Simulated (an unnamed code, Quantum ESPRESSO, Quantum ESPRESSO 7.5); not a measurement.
**honeycomb AlAs, 1 layer in an electric field**

Wanted: polarisability and gap of honeycomb AlAs, 1 layer against a perpendicular field.

Main program and level: Quantum ESPRESSO 7.5; plane-wave DFT, LDA, GBRV ultrasoft pseudopotentials (geometry and cross-check by the unnamed code with PAW datasets; geometry under PBE).

### 1. The structure

The cell holds 2 atoms: 1 As and 1 Al. Its edges and angles: a = 4.070 Å, b = 4.070 Å, c = 17.500 Å, α = 90.0°, β = 90.0°, γ = 120.0°. It derives from AlAs. Vacuum lies along c.

This sheet is a model structure: its symmetry is held, and its stability is not tested here.

### 2. Relaxation with the unnamed code

The geometry comes first, from a plane-wave PAW code, so that the later runs on this slab share one structure.

input.yaml reads:

```yaml
crystal:
  lattice:
    - [4.07, 0.0, 0.0]
    - [-2.035, 3.5247233934, 0.0]
    - [0.0, 0.0, 17.5]
  atoms:
    - { symbol: As, position: [0.6666666667, 0.3333333333, 0.4857142857] }
    - { symbol: Al, position: [0.3333333333, 0.6666666667, 0.5142857143] }
kpoints:
  mp_grid: { grid: [12, 12, 1] }
hamiltonian:
  xc: pbe
scf:
  occupations: { method: fermi_dirac, width: 0.05 }
  convergence: { dr2_threshold: 1.0e-08 }
efield:
  axis: 3
  dipole_correction: true
  ramp_position: 0.97
  ramp_width: 0.04
relax:
  f_tol: 0.01
  cell: { fix: [c, alpha, beta] }
output:
  write_potential: true
  write_density: true
  volumetric_format: npy
```

On the command line:

```sh
> dft run input.yaml --threads 4 --pin off --max-ram 8192MiB --backend cpu --events-out ev --progress --plain --runs-dir out
```

Numbers of over 12 decimals in the logs are rounded to 6 here.

The log of the run:

```text
Warning: relax.cell: scf.convergence.dr2_threshold = 1e-8 eV is looser than the 2e-10 eV advised for a relaxation that steers and ends on the stress (1e-10 eV for each atom of the cell: 2). What an SCF threshold leaves in a stress goes as its square root, and in the free energy as the threshold itself, and one threshold admits the most on a small cell: [figures from the program's tests cut] Set scf.convergence.dr2_threshold to 2e-10 eV or tighter. The threshold is an SCF's pass mark: one that does not reach it within its budget of iterations ends unconverged, or closes short of it on a stop that the run arms, and scf.convergence.dr2_threshold's page says what that costs each kind of run
Engine: dft, x86_64-unknown-linux-gnu
Pseudopotentials: kind: paw
Pseudopotential: As, paw, valence charge 15, recommended cutoff 420 eV (normal), As.paw
Pseudopotential: Al, paw, valence charge 3, recommended cutoff 420 eV (normal), Al.paw
Functional definition: PBE
  parameter kappa = 0.804
  parameter beta = 0.066725
  exchange = pbe_x(kappa = kappa, mu = beta*pi^2/3)
  correlation = pbe_c(beta = beta)
Crystal: 2 atoms, lattice volume = 251.048 Å³
Basis set: ecut = 420 eV, 4895 PW (Γ), exchange–correlation on 60×60×240 points (8 copies of the dense FFT grid, shifted against one another)
Bands: 13, of which v1, the nominal top of the filled ones, is band 9 counted from 1 (8 counted from 0)
Symmetry: 6 space group operations
Space group: P3m1 (ITA 156), of the structure as read, at distance tolerance 6.3e-5 Å
k-points: 19 of 144 (time reversal used)
Non-local potential: As, projectors of the file, l = 0: 2, l = 1: 2, l = 2: 3, l = 3: 1
Non-local potential: Al, projectors of the file, l = 0: 2, l = 1: 2, l = 2: 1
PAW form: soft (Blöchl's): semilocal exchange-correlation on the pseudo side does not see the compensation charge
PAW one-centre angular grid: As, 590 points (default); XC on 64 Gauss nodes
PAW one-centre angular grid: Al, 110 points (default); XC on 64 Gauss nodes
Initial density: superposition of atomic densities (neutral atoms: chi_scale 0, normalization atom), corrected by the library's trained network
Initial wavefunctions: pseudopotential atomic-orbital guess
Functional: x = pbe(κ = 0.804, μ = 0.219515), c = pbe(β = 0.066725)
SCF iter   1: F=—  HF=-5393.600562 eV  |F-HF|=—  |Δ(HF+E_count)|=         —  Δρ=1.81e-3  dr2=1.40e-2  ethr=1.77e-3  p=0.064 e·Å  D=4.63e-2 V/Å  ΔV_dip=-0.81 eV  dr2_dipole=5.28e-5  V_vac-E_F(+/−)=3.75/4.56 eV  ⟨swp⟩=6.7  Hψ=1720  notcnv=0
efield: sawtooth ramp at fractional position 0.9700 (set: `efield.ramp_position`, or a place that a band, a saddle search or an elastic batch's reference lends), width 0.0400; the density the first Hamiltonian is built on has a dipole p = 0.064 e·Å; the dipole correction subtracts the counter field D = 4.63e-2 V/Å, which shifts the + side's vacuum level by -0.81 eV against the − side's; the planar-averaged density in the ramp window peaks in size at 2.3e-5 e/Å³
preconditioner: auto → none  [insulator: Δε(μ)=1.685 eV  Ē_g=8.486 eV  σ=0.050 eV  W_gap=1.00  n_scr=8 (ndim 8)  ℏωp=6.6 eV  f_vac=0.721  D(μ)=0.00/eV (n_scr^D=0)  ε∞_Penn≈1.6]
SCF iter   2: F=—  HF=-5393.602707 eV  |F-HF|=—  |Δ(HF+E_count)|=   2.15e-3  Δρ=8.15e-4  dr2=4.49e-3  ethr=7.75e-5  p=0.058 e·Å  D=4.19e-2 V/Å  ΔV_dip=-0.73 eV  dr2_dipole=7.60e-4  V_vac-E_F(+/−)=3.91/4.64 eV  ⟨swp⟩=2.7  Hψ=543  notcnv=0
SCF iter   3: F=—  HF=-5393.603784 eV  |F-HF|=—  |Δ(HF+E_count)|=   1.08e-3  Δρ=5.31e-4  dr2=4.38e-3  ethr=2.50e-5  p=0.078 e·Å  D=5.63e-2 V/Å  ΔV_dip=-0.99 eV  dr2_dipole=8.05e-4  V_vac-E_F(+/−)=3.78/4.77 eV  ⟨swp⟩=2.5  Hψ=392  notcnv=0
SCF iter   4: F=—  HF=-5393.603158 eV  |F-HF|=—  |Δ(HF+E_count)|=   6.26e-4  Δρ=1.81e-4  dr2=8.29e-5  ethr=2.43e-5  p=0.068 e·Å  D=4.93e-2 V/Å  ΔV_dip=-0.86 eV  dr2_dipole=3.54e-6  V_vac-E_F(+/−)=3.87/4.73 eV  ⟨swp⟩=2.1  Hψ=358  notcnv=0
SCF iter   5: F=—  HF=-5393.603290 eV  |F-HF|=—  |Δ(HF+E_count)|=   1.32e-4  Δρ=5.38e-5  dr2=5.41e-6  ethr=4.60e-7  p=0.069 e·Å  D=4.99e-2 V/Å  ΔV_dip=-0.87 eV  dr2_dipole=6.58e-8  V_vac-E_F(+/−)=3.87/4.74 eV  ⟨swp⟩=2.1  Hψ=391  notcnv=0
SCF iter   6: F=—  HF=-5393.603311 eV  |F-HF|=—  |Δ(HF+E_count)|=   2.20e-5  Δρ=6.10e-6  dr2=1.36e-7  ethr=3.01e-8  p=0.069 e·Å  D=5.01e-2 V/Å  ΔV_dip=-0.88 eV  dr2_dipole=5.45e-9  V_vac-E_F(+/−)=3.87/4.74 eV  ⟨swp⟩=2.1  Hψ=368  notcnv=0
SCF iter   7: F=-5393.603312 eV  HF=-5393.603312 eV  |F-HF|=4.19e-9  |Δ(HF+E_count)|=   4.89e-8  Δρ=1.49e-6  dr2=5.54e-9  ethr=5.56e-11  p=0.069 e·Å  D=5.01e-2 V/Å  ΔV_dip=-0.88 eV  dr2_dipole=2.09e-10  V_vac-E_F(+/−)=3.87/4.74 eV  ⟨swp⟩=7.1  Hψ=1521  notcnv=0
SCF 1 converged in 7 iterations: F = -5393.603312 eV  dr2 = 5.54e-9
  greatest PAW one-centre occupation: 0.999 electrons in one spin orbital (limit 2), on the As atom at site 0 (counted from 0), in its partial waves of l = 2
relax step   1: F+E_penalty+E_count = -5393.60331154 eV  Δ(F+E_penalty+E_count) = +0.000e0 eV  max|allowed force component| = 1.096e-1 eV/Å  Δτ_max = 0.0000 Å  P = -0.174 GPa  Ω = 251.048 Å³  fix = [c, alpha, beta]  reactions: c -0.035 GPa  (7 SCF iters, accepted)
Crystal: 2 atoms, lattice volume = 249.947 Å³
Initial density: handed on by an earlier stage of this run
Initial wavefunctions: those handed on with the density
iter 1 solved again at ethr=1.54e-6 eV; its pass at ethr=3.10e-3 eV (dr2=2.77e-4 eV) is discarded
SCF iter   1: F=—  HF=-5393.606541 eV  |F-HF|=—  |Δ(HF+E_count)|=         —  Δρ=2.62e-4  dr2=2.63e-4  ethr=1.54e-6  p=0.069 e·Å  D=5.01e-2 V/Å  ΔV_dip=-0.88 eV  dr2_dipole=1.39e-5  V_vac-E_F(+/−)=3.87/4.75 eV  ⟨swp⟩=2.3  Hψ=1837  notcnv=0
efield: sawtooth ramp at fractional position 0.9700 (set: `efield.ramp_position`, or a place that a band, a saddle search or an elastic batch's reference lends), width 0.0400; the density the first Hamiltonian is built on has a dipole p = 0.069 e·Å; the dipole correction subtracts the counter field D = 5.01e-2 V/Å, which shifts the + side's vacuum level by -0.88 eV against the − side's; the planar-averaged density in the ramp window peaks in size at 1.2e-7 e/Å³
preconditioner: auto → none  [insulator: Δε(μ)=1.723 eV  Ē_g=8.607 eV  σ=0.050 eV  W_gap=1.00  n_scr=8 (ndim 8)  ℏωp=6.6 eV  f_vac=0.721  D(μ)=0.00/eV (n_scr^D=0)  ε∞_Penn≈1.6]
SCF iter   2: F=—  HF=-5393.606490 eV  |F-HF|=—  |Δ(HF+E_count)|=   5.03e-5  Δρ=1.10e-4  dr2=5.74e-5  ethr=1.46e-6  p=0.066 e·Å  D=4.78e-2 V/Å  ΔV_dip=-0.84 eV  dr2_dipole=6.85e-6  V_vac-E_F(+/−)=3.88/4.72 eV  ⟨swp⟩=2.0  Hψ=318  notcnv=0
[...]
iter 1 solved again at ethr=2.18e-6 eV; its pass at ethr=3.10e-3 eV (dr2=3.92e-4 eV) is discarded
SCF iter   1: F=—  HF=-5393.607746 eV  |F-HF|=—  |Δ(HF+E_count)|=         —  Δρ=2.81e-4  dr2=3.76e-4  ethr=2.18e-6  p=0.067 e·Å  D=4.83e-2 V/Å  ΔV_dip=-0.84 eV  dr2_dipole=4.57e-5  V_vac-E_F(+/−)=3.88/4.73 eV  ⟨swp⟩=2.8  Hψ=1815  notcnv=0
efield: sawtooth ramp at fractional position 0.9700 (set: `efield.ramp_position`, or a place that a band, a saddle search or an elastic batch's reference lends), width 0.0400; the density the first Hamiltonian is built on has a dipole p = 0.067 e·Å; the dipole correction subtracts the counter field D = 4.83e-2 V/Å, which shifts the + side's vacuum level by -0.84 eV against the − side's; the planar-averaged density in the ramp window peaks in size at 1.2e-7 e/Å³
preconditioner: auto → none  [insulator: Δε(μ)=1.712 eV  Ē_g=8.645 eV  σ=0.050 eV  W_gap=1.00  n_scr=8 (ndim 8)  ℏωp=6.6 eV  f_vac=0.722  D(μ)=0.00/eV (n_scr^D=0)  ε∞_Penn≈1.6]
SCF iter   2: F=—  HF=-5393.607716 eV  |F-HF|=—  |Δ(HF+E_count)|=   2.97e-5  Δρ=1.51e-4  dr2=2.26e-4  ethr=2.09e-6  p=0.061 e·Å  D=4.42e-2 V/Å  ΔV_dip=-0.77 eV  dr2_dipole=3.79e-5  V_vac-E_F(+/−)=3.92/4.69 eV  ⟨swp⟩=2.0  Hψ=311  notcnv=0
SCF iter   3: F=—  HF=-5393.607683 eV  |F-HF|=—  |Δ(HF+E_count)|=   3.32e-5  Δρ=9.24e-5  dr2=5.61e-5  ethr=1.25e-6  p=0.064 e·Å  D=4.66e-2 V/Å  ΔV_dip=-0.82 eV  dr2_dipole=1.09e-5  V_vac-E_F(+/−)=3.90/4.71 eV  ⟨swp⟩=2.0  Hψ=288  notcnv=0
SCF iter   4: F=—  HF=-5393.607657 eV  |F-HF|=—  |Δ(HF+E_count)|=   2.61e-5  Δρ=4.57e-5  dr2=7.45e-6  ethr=3.12e-7  p=0.063 e·Å  D=4.59e-2 V/Å  ΔV_dip=-0.80 eV  dr2_dipole=1.01e-6  V_vac-E_F(+/−)=3.91/4.71 eV  ⟨swp⟩=2.0  Hψ=274  notcnv=0
SCF iter   5: F=—  HF=-5393.607662 eV  |F-HF|=—  |Δ(HF+E_count)|=   5.21e-6  Δρ=1.21e-5  dr2=4.00e-7  ethr=4.14e-8  p=0.063 e·Å  D=4.56e-2 V/Å  ΔV_dip=-0.80 eV  dr2_dipole=3.47e-8  V_vac-E_F(+/−)=3.91/4.71 eV  ⟨swp⟩=2.0  Hψ=285  notcnv=0
SCF iter   6: F=-5393.607662 eV  HF=-5393.607662 eV  |F-HF|=8.75e-9  |Δ(HF+E_count)|=   2.43e-7  Δρ=2.08e-6  dr2=9.30e-9  ethr=5.56e-11  p=0.063 e·Å  D=4.56e-2 V/Å  ΔV_dip=-0.80 eV  dr2_dipole=3.00e-10  V_vac-E_F(+/−)=3.91/4.71 eV  ⟨swp⟩=7.4  Hψ=1506  notcnv=0
SCF 3 converged in 6 iterations: F = -5393.607662 eV  dr2 = 9.30e-9
relax step   3: F+E_penalty+E_count = -5393.60766205 eV  Δ(F+E_penalty+E_count) = -1.187e-3 eV  max|allowed force component| = 7.839e-3 eV/Å  Δτ_max = 0.0156 Å  P = +0.002 GPa  Ω = 249.443 Å³  energy of the carried Pulay correction = +5.192e-5 eV  fix = [c, alpha, beta]  reactions: c -0.002 GPa  (6 SCF iters, accepted)
Initial wavefunctions: pseudopotential atomic-orbital guess (no wavefunctions were taken with the density)
iter 1 solved again at ethr=3.12e-7 eV; its pass at ethr=3.10e-3 eV (dr2=5.61e-5 eV) is discarded
SCF iter   1: F=—  HF=-5393.607627 eV  |F-HF|=—  |Δ(HF+E_count)|=         —  Δρ=2.84e-6  dr2=1.37e-8  ethr=3.12e-7  p=0.063 e·Å  D=4.56e-2 V/Å  ΔV_dip=-0.80 eV  dr2_dipole=4.02e-10  V_vac-E_F(+/−)=3.91/4.71 eV  ⟨swp⟩=3.7  Hψ=2453  notcnv=0
efield: sawtooth ramp at fractional position 0.9700 (set: `efield.ramp_position`, or a place that a band, a saddle search or an elastic batch's reference lends), width 0.0400; the density the first Hamiltonian is built on has a dipole p = 0.063 e·Å; the dipole correction subtracts the counter field D = 4.56e-2 V/Å, which shifts the + side's vacuum level by -0.80 eV against the − side's; the planar-averaged density in the ramp window peaks in size at 1.2e-7 e/Å³
eigensolver tolerance schedule: the retry pair's looser diagonalisation over-reported the residual by 4082.57 of it (diagonalisation noise at 0.70 of the residual, at the tolerance the schedule requests for it); recorded, not acted on — ethr = c·dr2/N_el stays at c = 1.0e-1
preconditioner: auto → none  [insulator: Δε(μ)=1.708 eV  Ē_g=8.646 eV  σ=0.050 eV  W_gap=1.00  n_scr=8 (ndim 8)  ℏωp=6.6 eV  f_vac=0.721  D(μ)=0.00/eV (n_scr^D=0)  ε∞_Penn≈1.6]
SCF iter   2: F=—  HF=-5393.607612 eV  |F-HF|=—  |Δ(HF+E_count)|=   1.51e-5  Δρ=1.50e-6  dr2=8.28e-9  ethr=5.56e-11  p=0.063 e·Å  D=4.55e-2 V/Å  ΔV_dip=-0.80 eV  dr2_dipole=9.74e-10  V_vac-E_F(+/−)=3.91/4.71 eV  ⟨swp⟩=9.4  Hψ=1990  notcnv=0
SCF iter   3: F=-5393.607612 eV  HF=-5393.607612 eV  |F-HF|=7.64e-9  |Δ(HF+E_count)|=   5.33e-9  Δρ=1.00e-6  dr2=9.70e-9  ethr=4.60e-11  p=0.063 e·Å  D=4.56e-2 V/Å  ΔV_dip=-0.80 eV  dr2_dipole=1.79e-9  V_vac-E_F(+/−)=3.91/4.71 eV  ⟨swp⟩=6.1  Hψ=1415  notcnv=0
SCF 4 converged in 3 iterations: F = -5393.607612 eV  dr2 = 9.70e-9
relax step   4: F+E_penalty+E_count = -5393.60761166 eV  Δ(F+E_penalty+E_count) = +5.039e-5 eV  max|allowed force component| = 7.879e-3 eV/Å  Δτ_max = 0.0000 Å  P = +0.002 GPa  Ω = 249.443 Å³  fix = [c, alpha, beta]  reactions: c -0.002 GPa  stress off target by 3.93e-3 GPa on what of the cell is left free  SCF on the basis re-selected at this cell (its energy is not comparable with the rows above)  (3 SCF iters)
basis re-selected at this cell: Δ(F+E_penalty+E_count) = +5.039e-5 eV, ΔP = -0.000 GPa vs the last step (what re-selecting the basis moved, of the pressure what is left beyond the Pulay correction that the steps carried, after the strain that the cell walked since its last selection, with what the two solves' SCF thresholds leave and, on support functions, any second-order correction that the steps lacked; it is no m [...]
SCF converged after 3 iterations
Free energy (F): -5393.607612 eV
Harris-Foulkes:  -5393.607612 eV  (|F-HF|=7.64e-9)
Internal energy: -5393.607612 eV  (E = F + TS)
E sigma→0 (E₀):  -5393.607612 eV
Fermi energy:    -2.225760 eV
Dipole field:    D = 0.045514 V/Å  (p = 0.062742 e·Å, saw-weighted, corrected)
Work function:   Φ+ = 3.9116 eV   Φ− = 4.7081 eV
Levels:          The Fermi level and band energies are counted from a zero that moves with the ramp; work functions are not
--- Per-component energies (eV) ---
  E_band       = -431.511566
  E_kinetic    = 124.040920
  E_local      = -6826.541727  (includes V_loc(G=0)·N_el)
  E_nonlocal   = -659.852471
  E_hartree    = 3404.507294
  E_xc         = -117.398041
  E_vxc        = -106.052889  (∫ρ·V_xc dr)
  E_paw        = -2302.837307  (= ΣΔE_a)
  E_vpaw       = 227.896094  (= ΣTr[D̂ρ^β])
  E_aug_tail   = 0.000006  (compensation charges beyond the density's cutoff)
  E_efield     = 0.001428  (sawtooth field / dipole correction)
  E_vefield    = -0.018853  (∫n·V_field dr)
  E_ewald      = 984.472287
  E_smearing   = -0.000000  (= −TS)
  E_closure    = 0.000000  (closes the sum)
  Σ components = -5393.607612   (vs F -5393.607612, Δ=0.00e0)
--- Forces (eV/Å), atoms counted from 1 ---
  atom   1  As     0.00000000     0.00000000     0.00791746
  atom   2  Al     0.00000000    -0.00000000    -0.00784107
  max |Σ_I F_I| component: 7.64e-5 eV/Å
--- Stress (GPa, compression-positive) ---
        0.003932       0.000000       0.000000
        0.000000       0.003932      -0.000000
        0.000000      -0.000000      -0.002339
  P = ⅓ Tr σ = 0.0018 GPa (0.018 kbar)
--- Band table (eV; the first three rows and the last of 19) ---
  k-point 0: bands = [... 5 lower, -13.9643, -5.1460, -3.6796, -3.6796, -1.4019, 0.6072, 1.6210, 1.6210]
  k-point 1: bands = [... 5 lower, -13.9093, -5.1268, -4.2087, -3.7783, -0.9433, 0.7166, 1.5273, 1.8638]
  k-point 2: bands = [... 5 lower, -13.7502, -5.5169, -4.6718, -4.0195, -0.4247, 0.7543, 1.8156, 2.2879]
  k-point 18: bands = [... 5 lower, -12.6968, -8.0284, -6.3033, -3.1100, -0.9562, 1.9157, 3.1747, 3.8426]
--- Relaxed structure (3 steps of the walk, 3 accepted, 1 SCFs on fresh bases) ---
  F+E_penalty+E_count = -5393.60761166 eV   max|allowed force component| = 7.879e-3 eV/Å   (the final SCF, on the basis selected at the relaxed cell)
  cell:  # Å, volume = 249.4427 Å³
    - [4.056963, 0, 0]
    - [-2.028482, 3.513433, 0]
    - [0, 0, 17.5]
  atoms:
    - { symbol: As, position: [0.666667, 0.333333, 0.487271] }
    - { symbol: Al, position: [0.333333, 0.666667, 0.512729] }
```

It took 5.9 s on 4 threads of Intel Xeon 6975P-C (Granite Rapids), shared host; peak memory 0.54 GiB.

The steps of the relaxation:

| step | energy less that of the first step (eV) | largest force component (eV/Å) | pressure (GPa) | volume (Å³) |
| --- | --- | --- | --- | --- |
| 1 | 0.0000 | 0.1096 | -0.17 | 251.05 |
| 2 | -0.0032 | 0.0585 | -0.07 | 249.95 |
| 3 | -0.0044 | 0.0078 | 0.00 | 249.44 |
| 4* | -0.0043 | 0.0079 | 0.00 | 249.44 |

Relaxation steps marked * repeat the geometry before them on a plane-wave basis chosen anew for their cell, so energy and pressure can jump there.

| cell as run | before | after | change |
| --- | --- | --- | --- |
| a (Å) | 4.070 | 4.057 | -0.3 % |
| b (Å) | 4.070 | 4.057 | -0.3 % |

The atoms that moved most (Å, along periodic axes as changes of fractional coordinates times the final cell, across vacuum about the mean position):

| atom | dx | dy | dz | length |
| --- | --- | --- | --- | --- |
| As1 | 0.000 | 0.000 | 0.027 | 0.027 |
| Al2 | 0.000 | 0.000 | -0.027 | 0.027 |

Final coordinates:

```xyz
2
Lattice="4.0570 0.0000 0.0000 -2.0285 3.5134 0.0000 0.0000 0.0000 17.5000" Properties=species:S:1:pos:R:3
As    2.0285    1.1711    8.5272
Al    0.0000    2.3423    8.9728
```

Read from the output:

- free energy: -5393.6076 eV
- Fermi energy: -2.226 eV
- gap by band count: 1.708 eV
- symmetry operations: 6
- dipole along the normal: 0.06274 e·Å
- vacuum level at the upper face over a Fermi level inside the gap: 3.912 eV
- vacuum level at the lower face over a Fermi level inside the gap: 4.708 eV

(Continued in part 2 of 6.)

[Logs are printed without paths, hosts, clocks, repeated set-up lines and the standing remarks that a program may print on its own settings, such as how far it seeks lower states.]

[Hosts, paths, dates, database ids (printed as entryN), source tags and the programs' standing remarks are cut or masked in the printed files.]

[Maps of the electrostatic potential energy from the unnamed code leave out the sawtooth potential of an applied field or a dipole correction, so their vacuum need not be flat; planar profiles and work functions include it.]
